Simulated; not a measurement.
# The stack of 1T-TiSe2 under Ga2S2, upper layer turned by 180° between two gates

Wanted: Fermi level and gate voltage of the stack of 1T-TiSe2 under Ga2S2, upper layer turned by 180° as it is charged.

Program: an electronic-structure code. Level of theory: plane-wave DFT, PBEsol-D3(BJ), built-in PAW. Results are calculated unless marked as measured.

## 1. The starting structure

The cell holds 7 atoms: 2 Se, 1 Ti, 2 S and 2 Ga. Cell: a = 3.564 Å, b = 3.564 Å, c = 52.794 Å, α = 90.0°, β = 90.0°, γ = 120.0°. Regions: layer 1: 1T-TiSe2, 3 atoms (2 Se and 1 Ti); layer 2: Ga2S2, 4 atoms (2 S and 2 Ga). Vacuum lies along c.

## 2. Relaxation

The starting cell is a guess, so the in-plane lattice and the atoms are relaxed first, with the slab cut off from its images along the normal.

File input.yaml:

```yaml
crystal:
  lattice:
    - [3.564, 0.0, 0.0]
    - [-1.782, 3.0865145391, 0.0]
    - [0.0, 0.0, 52.7936891989]
  atoms:
    - { symbol: Se, position: [0.6666666667, 0.3333333333, 0.396827733] }
    - { symbol: Ti, position: [0.0, 0.0, 0.4290753145] }
    - { symbol: Se, position: [0.3333333333, 0.6666666667, 0.461322896] }
    - { symbol: S, position: [0.0, 0.0, 0.5190949526] }
    - { symbol: Ga, position: [0.3333333333, 0.6666666667, 0.5380247872] }
    - { symbol: Ga, position: [0.3333333333, 0.6666666667, 0.5842424324] }
    - { symbol: S, position: [0.0, 0.0, 0.603172267] }
  periodic: [true, true, false]
kpoints:
  mp_grid: { grid: [12, 12, 1] }
hamiltonian:
  xc: pbesol
  dispersion: d3bj
scf:
  occupations: { method: fermi_dirac, width: 0.05 }
  convergence: { dr2_threshold: 1.0e-09 }
relax:
  f_tol: 0.004
  max_steps: 90
  cell: {}
output:
  write_potential: true
  write_density: true
  volumetric_format: npy
```

On the command line:

```sh
> dft run input.yaml --threads 4 --pin off --max-ram 12288MiB --backend cpu --events-out ev --progress --plain --runs-dir out
```

Numbers of over 12 decimals in the logs are rounded to 6 here.

What it wrote:

```text
Warning: relax.cell: scf.convergence.dr2_threshold = 1e-9 eV is looser than the 1.60349562701e-10 eV advised for a relaxation that steers and ends on the stress (1e-10 eV for each atom of the cell: 7, times the square of relax.cell.stress_2d_tol = 0.05 N/m over 20.9 Å (the atoms' height at the walk's start and 5 Å past either face), 2.393e-2 GPa, over a crystal's default 0.05). What an SCF threshold leaves in a stress goes as its square root, and in the free energy as the threshold itself, and one threshold admits the most on a small cell: [figures from the program's tests cut] Set scf.convergence.dr2_threshold to 1.60349562701e-10 eV or tighter. [rest of the remark cut]
Engine: dft, aarch64-unknown-linux-gnu
Pseudopotentials: kind: paw
Pseudopotential: Se, paw, valence charge 16, recommended cutoff 420 eV (normal), Se.paw
Pseudopotential: Ti, paw, valence charge 12, recommended cutoff 420 eV (normal), Ti.paw
Pseudopotential: S, paw, valence charge 6, recommended cutoff 420 eV (normal), S.paw
Pseudopotential: Ga, paw, valence charge 13, recommended cutoff 420 eV (normal), Ga.paw
Functional definition: PBEsol
  exchange = pbesol_x
  correlation = pbesol_c
Crystal: 7 atoms, lattice volume = 580.748 Å³
Basis set: ecut = 420 eV, 11211 PW (Γ), exchange–correlation on 48×48×720 points (8 copies of the dense FFT grid, shifted against one another)
Bands: 50, of which v1, the nominal top of the filled ones, is band 41 counted from 1 (40 counted from 0)
Symmetry: 6 space group operations
Space group: P3m1 (ITA 156), of the structure as read, at distance tolerance 8.3e-5 Å
k-points: 19 of 144 (time reversal used)
Non-local potential: Se, projectors of the file, l = 0: 2, l = 1: 2, l = 2: 3, l = 3: 1
Non-local potential: Ti, projectors of the file, l = 0: 3, l = 1: 2, l = 2: 3, l = 3: 1
Non-local potential: S, projectors of the file, l = 0: 2, l = 1: 2, l = 2: 2
Non-local potential: Ga, projectors of the file, l = 0: 2, l = 1: 2, l = 2: 3, l = 3: 1
PAW form: soft (Blöchl's): semilocal exchange-correlation on the pseudo side does not see the compensation charge
PAW frozen core: Se, regenerated for the run's functional, and the local potential with it (the file was generated under x = pbe(κ = 0.804, μ = 0.219515), c = pbe(β = 0.066725))
PAW frozen core: Ti, regenerated for the run's functional, and the local potential with it (the file was generated under x = pbe(κ = 0.804, μ = 0.219515), c = pbe(β = 0.066725))
PAW frozen core: S, regenerated for the run's functional, and the local potential with it (the file was generated under x = pbe(κ = 0.804, μ = 0.219515), c = pbe(β = 0.066725))
PAW frozen core: Ga, regenerated for the run's functional, and the local potential with it (the file was generated under x = pbe(κ = 0.804, μ = 0.219515), c = pbe(β = 0.066725))
PAW one-centre angular grid: Se, 590 points (default); XC on 64 Gauss nodes
PAW one-centre angular grid: Ti, 590 points (default); XC on 64 Gauss nodes
PAW one-centre angular grid: S, 110 points (default); XC on 64 Gauss nodes
PAW one-centre angular grid: Ga, 590 points (default); XC on 64 Gauss nodes
Initial density: superposition of atomic densities (neutral atoms: chi_scale 0, normalization atom), corrected by the library's trained network
Initial wavefunctions: pseudopotential atomic-orbital guess
Functional: x = pbesol(κ = 0.804, μ = 0.123457), c = pbesol(β = 0.046)
SCF iter   1: F=—  HF=-22585.767668 eV  |F-HF|=—  |Δ(HF+E_count)|=         —  Δρ=2.46e-3  dr2=7.79e-2  ethr=1.77e-3  ⟨swp⟩=12.4  Hψ=5024  notcnv=0  defer=10
preconditioner: auto → LDOS  [insulator: Δε(μ)=0.128 eV  Ē_g=11.630 eV  σ=0.050 eV  W_gap=0.55  n_scr=32 (ndim 8)  ℏωp=11.3 eV  f_vac=0.726  D(μ)=0.81/eV (n_scr^D=8)  ε∞_Penn≈1.9  β→1.0]
SCF iter   2: F=—  HF=-22585.860696 eV  |F-HF|=—  |Δ(HF+E_count)|=   9.30e-2  Δρ=4.11e-3  dr2=5.48e-1  ethr=9.50e-5  ⟨swp⟩=4.5  Hψ=2616  notcnv=0  defer=36
SCF iter   3: F=—  HF=-22585.763992 eV  |F-HF|=—  |Δ(HF+E_count)|=   9.67e-2  Δρ=1.24e-3  dr2=8.58e-2  ethr=9.50e-5  ⟨swp⟩=4.8  Hψ=2047  notcnv=0  defer=36
SCF iter   4: F=—  HF=-22585.753001 eV  |F-HF|=—  |Δ(HF+E_count)|=   1.10e-2  Δρ=5.95e-4  dr2=2.48e-2  ethr=9.50e-5  ⟨swp⟩=3.6  Hψ=1590  notcnv=0  defer=35
SCF iter   5: F=—  HF=-22585.749688 eV  |F-HF|=—  |Δ(HF+E_count)|=   3.31e-3  Δρ=1.53e-4  dr2=6.12e-4  ethr=3.02e-5  ⟨swp⟩=2.8  Hψ=1486  notcnv=0  defer=35
SCF iter   6: F=—  HF=-22585.749615 eV  |F-HF|=—  |Δ(HF+E_count)|=   7.31e-5  Δρ=7.33e-5  dr2=1.97e-4  ethr=7.47e-7  ⟨swp⟩=3.0  Hψ=1565  notcnv=0  defer=35
SCF iter   7: F=—  HF=-22585.749613 eV  |F-HF|=—  |Δ(HF+E_count)|=   2.29e-6  Δρ=2.47e-5  dr2=5.94e-6  ethr=2.40e-7  ⟨swp⟩=2.2  Hψ=1122  notcnv=0  defer=35
SCF iter   8: F=—  HF=-22585.749699 eV  |F-HF|=—  |Δ(HF+E_count)|=   8.61e-5  Δρ=1.18e-5  dr2=1.14e-6  ethr=7.25e-9  ⟨swp⟩=2.9  Hψ=1724  notcnv=0  defer=35
SCF iter   9: F=—  HF=-22585.749700 eV  |F-HF|=—  |Δ(HF+E_count)|=   6.21e-7  Δρ=5.29e-6  dr2=3.01e-7  ethr=1.39e-9  ⟨swp⟩=2.7  Hψ=1475  notcnv=0  defer=35
SCF iter  10: F=—  HF=-22585.749700 eV  |F-HF|=—  |Δ(HF+E_count)|=   4.36e-7  Δρ=2.01e-6  dr2=3.27e-8  ethr=3.67e-10  ⟨swp⟩=2.3  Hψ=1264  notcnv=0  defer=35
SCF iter  11: F=—  HF=-22585.749700 eV  |F-HF|=—  |Δ(HF+E_count)|=   1.16e-7  Δρ=8.64e-7  dr2=4.21e-9  ethr=3.99e-11  ⟨swp⟩=2.8  Hψ=1572  notcnv=0  defer=35
SCF iter  12: F=—  HF=-22585.749700 eV  |F-HF|=—  |Δ(HF+E_count)|=   4.43e-8  Δρ=3.84e-7  dr2=1.66e-9  ethr=1.22e-12  ⟨swp⟩=11.2  Hψ=6925  notcnv=0
SCF iter  13: F=—  HF=-22585.749700 eV  |F-HF|=—  |Δ(HF+E_count)|=   1.54e-8  Δρ=2.00e-7  dr2=1.54e-9  ethr=1.22e-12  ⟨swp⟩=10.2  Hψ=6024  notcnv=0
SCF iter  14: F=-22585.749700 eV  HF=-22585.749700 eV  |F-HF|=2.59e-9  |Δ(HF+E_count)|=   2.67e-9  Δρ=1.02e-7  dr2=2.23e-10  ethr=1.22e-12  ⟨swp⟩=7.6  Hψ=5714  notcnv=0
SCF 1 converged in 14 iterations: F = -22585.749700 eV  dr2 = 2.23e-10
  greatest PAW one-centre occupation: 1.000 electrons in one spin orbital (limit 2), on the Se atom at site 2 (counted from 0), in its partial waves of l = 2
relax step   1: F+E_penalty+E_count = -22585.74970019 eV  Δ(F+E_penalty+E_count) = +0.000e0 eV  max|allowed force component| = 1.757e0 eV/Å  Δτ_max = 0.0000 Å  P = -5.578 N/m  Ω = 580.748 Å³  fix = [c, alpha, beta]  reactions: c +0.000 N/m  (14 SCF iters, accepted)
Crystal: 7 atoms, lattice volume = 572.105 Å³
Basis set: ecut = 420 eV, 11091 PW (Γ), exchange–correlation on 48×48×720 points (8 copies of the dense FFT grid, shifted against one another)
Initial density: handed on by an earlier stage of this run
Initial wavefunctions: those handed on with the density
[...]
SCF iter  12: F=-22586.251669 eV  HF=-22586.251669 eV  |F-HF|=3.35e-9  |Δ(HF+E_count)|=   6.82e-9  Δρ=1.85e-7  dr2=3.03e-10  ethr=1.22e-12  ⟨swp⟩=11.2  Hψ=6954  notcnv=0
SCF 3 converged in 12 iterations: F = -22586.251669 eV  dr2 = 3.03e-10
relax step   3: F+E_penalty+E_count = -22586.25166906 eV  Δ(F+E_penalty+E_count) = -4.896e-2 eV  max|allowed force component| = 2.610e-1 eV/Å  Δτ_max = 0.1932 Å  P = -0.099 N/m  Ω = 552.458 Å³  energy of the carried Pulay correction = +1.048e-3 eV  fix = [c, alpha, beta]  reactions: c -0.000 N/m  (12 SCF iters, accepted)
[...]
relax step   4: F+E_penalty+E_count = -22586.25816591 eV  Δ(F+E_penalty+E_count) = -6.497e-3 eV  max|allowed force component| = 1.170e-1 eV/Å  Δτ_max = 0.0278 Å  P = -0.074 N/m  Ω = 554.282 Å³  energy of the carried Pulay correction = +9.793e-4 eV  fix = [c, alpha, beta]  reactions: c -0.000 N/m  (10 SCF iters, accepted)
[...]
relax step   5: F+E_penalty+E_count = -22586.25930435 eV  Δ(F+E_penalty+E_count) = -1.138e-3 eV  max|allowed force component| = 4.289e-3 eV/Å  Δτ_max = 0.0201 Å  P = -0.007 N/m  Ω = 555.176 Å³  energy of the carried Pulay correction = +9.454e-4 eV  fix = [c, alpha, beta]  reactions: c -0.000 N/m  (10 SCF iters, accepted)
[...]
relax step   6: F+E_penalty+E_count = -22586.25930657 eV  Δ(F+E_penalty+E_count) = -2.210e-6 eV  max|allowed force component| = 2.166e-3 eV/Å  Δτ_max = 0.0003 Å  P = +0.001 N/m  Ω = 555.152 Å³  energy of the carried Pulay correction = +9.463e-4 eV  fix = [c, alpha, beta]  reactions: c +0.000 N/m  (6 SCF iters, accepted)
Initial wavefunctions: pseudopotential atomic-orbital guess (no wavefunctions were taken with the density)
iter 1 solved again at ethr=9.50e-7 eV; its pass at ethr=3.10e-3 eV (dr2=7.79e-4 eV) is discarded
SCF iter   1: F=—  HF=-22586.258386 eV  |F-HF|=—  |Δ(HF+E_count)|=         —  Δρ=2.14e-5  dr2=7.17e-7  ethr=9.50e-7  ⟨swp⟩=5.0  Hψ=8576  notcnv=0
eigensolver tolerance schedule: the retry pair's looser diagonalisation over-reported the residual by 1084.60 of it (diagonalisation noise at 0.50 of the residual, at the tolerance the schedule requests for it); recorded, not acted on — ethr = c·dr2/N_el stays at c = 1.0e-1
preconditioner: auto → LDOS  [metal: Δε(μ)=0.048 eV  Ē_g=11.813 eV  σ=0.050 eV  W_gap=0.22  n_scr=32 (ndim 8)  ℏωp=11.6 eV  f_vac=0.731  D(μ)=1.12/eV (n_scr^D=10)  β→1.0]
SCF iter   2: F=—  HF=-22586.258373 eV  |F-HF|=—  |Δ(HF+E_count)|=   1.31e-5  Δρ=1.23e-5  dr2=5.93e-7  ethr=8.75e-10  ⟨swp⟩=4.5  Hψ=2916  notcnv=0
SCF iter   3: F=—  HF=-22586.258373 eV  |F-HF|=—  |Δ(HF+E_count)|=   4.77e-7  Δρ=7.70e-6  dr2=3.19e-7  ethr=7.23e-10  ⟨swp⟩=2.2  Hψ=1717  notcnv=0
SCF iter   4: F=—  HF=-22586.258372 eV  |F-HF|=—  |Δ(HF+E_count)|=   2.04e-7  Δρ=2.11e-6  dr2=6.47e-8  ethr=3.89e-10  ⟨swp⟩=2.8  Hψ=1727  notcnv=0
SCF iter   5: F=—  HF=-22586.258372 eV  |F-HF|=—  |Δ(HF+E_count)|=   1.47e-8  Δρ=8.15e-7  dr2=4.31e-8  ethr=7.89e-11  ⟨swp⟩=3.1  Hψ=1921  notcnv=0
SCF iter   6: F=—  HF=-22586.258372 eV  |F-HF|=—  |Δ(HF+E_count)|=   3.67e-9  Δρ=3.44e-7  dr2=3.83e-9  ethr=5.25e-11  ⟨swp⟩=1.7  Hψ=1059  notcnv=0
SCF iter   7: F=-22586.258372 eV  HF=-22586.258372 eV  |F-HF|=3.82e-10  |Δ(HF+E_count)|=  6.00e-10  Δρ=1.28e-7  dr2=2.27e-10  ethr=1.22e-12  ⟨swp⟩=12.1  Hψ=7779  notcnv=0
SCF 7 converged in 7 iterations: F = -22586.258372 eV  dr2 = 2.27e-10
relax step   7: F+E_penalty+E_count = -22586.25837246 eV  Δ(F+E_penalty+E_count) = +9.341e-4 eV  max|allowed force component| = 2.169e-3 eV/Å  Δτ_max = 0.0000 Å  P = +0.001 N/m  Ω = 555.152 Å³  fix = [c, alpha, beta]  reactions: c +0.000 N/m  stress off target by 9.28e-4 N/m on what of the cell is left free  SCF on the basis re-selected at this cell (its energy is not comparable with the rows above)  (7 SCF iters)
basis re-selected at this cell: Δ(F+E_penalty+E_count) = +9.341e-4 eV, ΔP = +0.000 N/m vs the last step (what re-selecting the basis moved, of the pressure what is left beyond the Pulay correction that the steps carried, after the strain that the cell walked since its last selection, with what the two solves' SCF thresholds leave and, on support functions, any second-order correction that the steps lacked; it is no m [...]
WARN: The output density's exchange-correlation potential varies sharply where the density is thin. Do not read a vacuum level from v_tot or v_xc, or from such a field of the output density. On a cell that repeats whose density bears no net charge and no dipole along the vacuum's axis use v_es (v_loc + v_h of the components); under efield.dipole_correction with no amplitude use v_es + v_field, which holds any externa [...]
SCF converged after 7 iterations
Free energy (F): -22586.258372 eV
Harris-Foulkes:  -22586.258372 eV  (|F-HF|=3.82e-10)
Internal energy: -22586.250066 eV  (E = F + TS)
E sigma→0 (E₀):  -22586.254219 eV
Entropy (-TS):   -0.008307 eV (-1.187 meV/atom)
Fermi energy:    -5.354120 eV
--- Per-component energies (eV) ---
  E_band       = -2191.492874
  E_kinetic    = 956.963963
  E_local      = -527607.029543  (includes V_loc(G=0)·N_el)
  E_nonlocal   = -267.634097
  E_hartree    = 262951.401650
  E_xc         = -634.613967
  E_vxc        = -611.159356  (∫ρ·V_xc dr)
  E_paw        = -9824.479847  (= ΣΔE_a)
  E_vpaw       = -565.435608  (= ΣTr[D̂ρ^β])
  E_aug_tail   = -0.001321  (compensation charges beyond the density's cutoff)
  E_ewald      = 251836.970883
  E_disp       = -1.833925  (pairwise vdW)
  E_core_change = 4.006139  (= ΣΔE_core)
  E_smearing   = -0.008307  (= −TS)
  E_closure    = 0.000000  (closes the sum)
  Σ components = -22586.258372   (vs F -22586.258372, Δ=0.00e0)
--- Forces (eV/Å), atoms counted from 1 ---
  atom   1  Se     0.00000000     0.00000000    -0.00163495
  atom   2  Ti    -0.00000000    -0.00000000     0.00216887
  atom   3  Se    -0.00000000    -0.00000000    -0.00045959
  atom   4  S     -0.00000000    -0.00000000    -0.00043035
  atom   5  Ga     0.00000000     0.00000000     0.00067066
  atom   6  Ga     0.00000000     0.00000000     0.00021340
  atom   7  S     -0.00000000    -0.00000000    -0.00052821
  max |Σ_I F_I| component: 1.59e-7 eV/Å
--- 2D stress c σ (N/m, compression-positive) ---
        0.000928      -0.000000      -0.000000
       -0.000000       0.000928       0.000000
       -0.000000       0.000000       0.000000
  P = ½ c Tr σ = 0.0009 N/m
--- Band table (eV; the first three rows and the last of 19) ---
  k-point 0: bands = [... 37 lower, -6.8161, -6.0320, -4.8189, -4.8189, -4.7410, -4.7410, -4.4362, -3.0589, ... 5 higher]
  k-point 1: bands = [... 37 lower, -6.8241, -5.9566, -5.6748, -5.3377, -4.6731, -4.2639, -4.0983, -2.7005, ... 5 higher]
  k-point 2: bands = [... 37 lower, -6.9587, -6.5972, -5.9264, -5.8321, -4.8061, -3.9058, -3.8208, -2.6054, ... 5 higher]
  k-point 18: bands = [... 37 lower, -8.0583, -7.6956, -7.6127, -7.4466, -4.1002, -3.9759, -3.8133, -3.6935, ... 5 higher]
  the weakly bound empty levels are not read free of the cell's end (no_gap_told)
--- Relaxed structure (6 steps of the walk, 6 accepted, 1 SCFs on fresh bases) ---
  F+E_penalty+E_count = -22586.25837246 eV   max|allowed force component| = 2.169e-3 eV/Å   (the final SCF, on the basis selected at the relaxed cell)
  cell:  # Å, volume = 555.1524 Å³
    - [3.484575, 0.0, 0]
    - [-1.742287, 3.017730, 0]
    - [0, 0, 52.7936891989]
  atoms:
    - { symbol: Se, position: [0.666667, 0.333333, 0.402193] }
    - { symbol: Ti, position: [-4.229421046129526e-17, -4.720335989272343e-17, 0.431416] }
    - { symbol: Se, position: [0.333333, 0.666667, 0.460407] }
    - { symbol: S, position: [-4.2294210461295264e-17, -4.720335989272345e-17, 0.515314] }
    - { symbol: Ga, position: [0.333333, 0.666667, 0.536512] }
    - { symbol: Ga, position: [0.333333, 0.666667, 0.582339] }
    - { symbol: S, position: [-4.229421046129527e-17, -4.7203359892723453e-17, 0.603580] }
```

It took 2.1 min on 4 threads of Arm Neoverse V2, shared host; peak memory 1.3 GiB.

Relaxation path:

```csv
step,energy less that of the first step (eV),largest force component (eV/Å),volume (Å³)
1,0.0000,1.7571,580.75
2,-0.4530,0.3601,572.10
3,-0.5020,0.2610,552.46
4,-0.5085,0.1170,554.28
5,-0.5096,0.0043,555.18
6,-0.5096,0.0022,555.15
7*,-0.5087,0.0022,555.15
```

Relaxation steps marked * repeat the geometry before them on a plane-wave basis chosen anew for their cell, so energy and pressure can jump there.

The run keeps the 6 symmetry operations that it works with, so distortions that break them were not tested.

```csv
cell as run,before,after,change
a (Å),3.564,3.485,-2.2 %
b (Å),3.564,3.485,-2.2 %
```

The atoms that moved most (Å, along periodic axes as changes of fractional coordinates times the final cell, across vacuum about the mean position):

```csv
atom,dx,dy,dz,length
Se1,0.000,0.000,0.283,0.283
S4,0.000,0.000,-0.200,0.200
Ti2,0.000,0.000,0.124,0.124
Ga6,0.000,0.000,-0.100,0.100
Ga5,0.000,0.000,-0.080,0.080
Se3,0.000,0.000,-0.048,0.048
S7,0.000,0.000,0.021,0.021
```

The relaxed structure:

```cif
data_structure
_symmetry_space_group_name_H-M 'P 1'
_symmetry_Int_Tables_number 1
_cell_length_a 3.4846
_cell_length_b 3.4846
_cell_length_c 52.7937
_cell_angle_alpha 90.000
_cell_angle_beta 90.000
_cell_angle_gamma 120.000
_cell_volume 555.15
loop_
_atom_site_label
_atom_site_type_symbol
_atom_site_fract_x
_atom_site_fract_y
_atom_site_fract_z
_atom_site_occupancy
Se1 Se 0.66667 0.33333 0.40219 1
Ti2 Ti 0.00000 0.00000 0.43142 1
Se3 Se 0.33333 0.66667 0.46041 1
S4 S 0.00000 0.00000 0.51531 1
Ga5 Ga 0.33333 0.66667 0.53651 1
Ga6 Ga 0.33333 0.66667 0.58234 1
S7 S 0.00000 0.00000 0.60358 1
```

Numbers from this step:

- energy at zero smearing: -22586.2542 eV

The lattice constant a goes from 3.564 to 3.485 Å.

[end of part 1 of 3]

[Logs are printed without paths, hosts, clocks, repeated set-up lines and the standing remarks that a program may print on its own settings, such as how far it seeks lower states.]

[Hosts, paths, dates, database ids (printed as entryN), source tags and the programs' standing remarks are cut or masked in the printed files.]

[Maps of the electrostatic potential energy from the program leave out the sawtooth potential of an applied field or a dipole correction, so their vacuum need not be flat; planar profiles and work functions include it.]
